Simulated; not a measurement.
# Simulated STM of W(110)-(rectangular two-atom cell)-C, hollow site

Wanted: filled- and empty-state images of W(110)-(rectangular two-atom cell)-C, hollow site.

Method: plane-wave DFT, r2SCAN, built-in PAW, in the first sound run; inputs show where later runs differ.

### 1. Set-up

The cell holds 9 atoms: 8 W and 1 C. Cell: a = 4.469 Å, b = 3.160 Å, c = 25.596 Å, α = 90.0°, β = 90.0°, γ = 90.0°. Vacuum lies along c.

Structure file:

```cif
data_structure
_symmetry_space_group_name_H-M 'P 1'
_symmetry_Int_Tables_number 1
_cell_length_a 4.4689
_cell_length_b 3.1600
_cell_length_c 25.5961
_cell_angle_alpha 90.000
_cell_angle_beta 90.000
_cell_angle_gamma 90.000
_cell_volume 361.46
loop_
_atom_site_label
_atom_site_type_symbol
_atom_site_fract_x
_atom_site_fract_y
_atom_site_fract_z
_atom_site_occupancy
W1 W 0.00000 0.00000 0.33208 1
W2 W 0.50000 0.50000 0.33208 1
W3 W 0.00000 0.50000 0.41938 1
W4 W 0.50000 0.00000 0.41938 1
W5 W 0.00000 0.00000 0.50668 1
W6 W 0.50000 0.50000 0.50668 1
W7 W 0.00000 0.50000 0.59397 1
W8 W 0.50000 0.00000 0.59397 1
C9 C 0.84000 0.00000 0.66792 1
```

### 2. Relaxation

The structure is relaxed first, because levels and dipoles at a surface follow the positions of the outer atoms.

Input file input.yaml:

```yaml
crystal:
  lattice:
    - [4.4689148571, 0.0, 0.0]
    - [0.0, 3.16, 0.0]
    - [0.0, 0.0, 25.5960701696]
  atoms:
    - { symbol: W, position: [0.0, 0.0, 0.3320822276] }
    - { symbol: W, position: [0.5, 0.5, 0.3320822276] }
    - { symbol: W, position: [0.0, 0.5, 0.4193791218] }
    - { symbol: W, position: [0.5, 0.0, 0.4193791218] }
    - { symbol: W, position: [0.0, 0.0, 0.5066760159] }
    - { symbol: W, position: [0.5, 0.5, 0.5066760159] }
    - { symbol: W, position: [0.0, 0.5, 0.5939729101] }
    - { symbol: W, position: [0.5, 0.0, 0.5939729101] }
    - { symbol: C, position: [0.84, 0.0, 0.6679177724] }
kpoints:
  mp_grid: { grid: [6, 9, 1] }
hamiltonian:
  xc: r2scan
scf:
  occupations: { method: fermi_dirac, width: 0.1 }
  convergence: { dr2_threshold: 1.0e-08 }
efield:
  axis: 3
  dipole_correction: true
  ramp_position: 0.97
  ramp_width: 0.06
relax:
  f_tol: 0.015
  max_steps: 90
  constraints: [{ sites: [0, 1, 2, 3] }]
output:
  write_potential: true
  write_density: true
  volumetric_format: npy
```

On the command line:

```console
$ dft run input.yaml --threads 4 --pin off --max-ram 6144MiB --backend cpu --events-out ev --progress --plain --runs-dir out
```

Then come: band densities for the images; the same run with other settings; the same run with other settings: basis.ecutrho_ratio = 12. Settings of the main run: cutoff 500 eV, 14×20×1 k-mesh, Fermi-Dirac occupations, smearing width 0.05 eV, surface W(110)-(rectangular two-atom cell)-C, hollow site, biases (-0.2, -0.7, -1.5, 0.2, 0.7, 1.5) V, heights (3, 5) Å, PAW set soft 2.

Before running: what should come out for the empty states, sample bias +0.2 V, setpoint the mean density at 3 Å; and empty states, sample bias +1.5 V, setpoint the mean density at 5 Å?

The bright spots lie over C or, by bias and height, over a point to the side of C or, by bias and height, over a site between the upper atoms in the filled states and over C or, by bias and height, over a point to the side of C in the empty states, with corrugations from 0.083 to 0.73 Å. Between 3 and 5 Å the density falls as exp(−2κz) with κ from 1.24 to 1.52 Å⁻¹, so the current drops by a factor of 12 to 21 per ångström. The Tersoff-Hamann model takes an s-wave tip and leaves out forces between tip and sample.

```
work function                                                       : 5.57 eV
filled states, sample bias -0.2 V, setpoint the mean density at 3 Å : corrugation 0.62 Å, highest over C
filled states, sample bias -0.2 V, setpoint the mean density at 5 Å : corrugation 0.33 Å, highest 1.0 Å off the nearest upper atom (C)
filled states, sample bias -0.7 V, setpoint the mean density at 3 Å : corrugation 0.47 Å, highest over C
filled states, sample bias -0.7 V, setpoint the mean density at 5 Å : corrugation 0.19 Å, highest 1.1 Å off the nearest upper atom (C)
filled states, sample bias -1.5 V, setpoint the mean density at 3 Å : corrugation 0.56 Å, highest over C
filled states, sample bias -1.5 V, setpoint the mean density at 5 Å : corrugation 0.22 Å, highest over C
empty states, sample bias +0.2 V, setpoint the mean density at 3 Å  : corrugation 0.73 Å, highest over C
empty states, sample bias +0.2 V, setpoint the mean density at 5 Å  : corrugation 0.30 Å, highest over C
empty states, sample bias +0.7 V, setpoint the mean density at 3 Å  : corrugation 0.57 Å, highest over C
empty states, sample bias +1.5 V, setpoint the mean density at 3 Å  : corrugation 0.34 Å, highest over C
empty states, sample bias +1.5 V, setpoint the mean density at 5 Å  : corrugation 0.083 Å, highest 0.8 Å off the nearest upper atom (C)
```

The in-plane cell was held at the value typed in, not relaxed. Spin-orbit coupling is left out, which matters for the bands of elements this heavy.

Measured cost of this study's runs, whether or not they are used above (r2SCAN, W8C, 9 atoms, cutoff 500 eV), all on 4 threads of Arm Neoverse V1, shared host:

| run | k-mesh | wall time |
| --- | --- | --- |
| relaxation of atoms | 6×9×1 | 5.6 min |
| SCF and DOS | 14×20×1 | 4 min |
| SCF (altered settings) | 4×5×1 | 29 s |
| SCF (altered settings) | 14×20×1 | 3.4 min |

[Logs are printed without paths, hosts, clocks, repeated set-up lines and the standing remarks that a program may print on its own settings, such as how far it seeks lower states.]

[Hosts, paths, dates, database ids (printed as entryN), source tags and the programs' standing remarks are cut or masked in the printed files.]
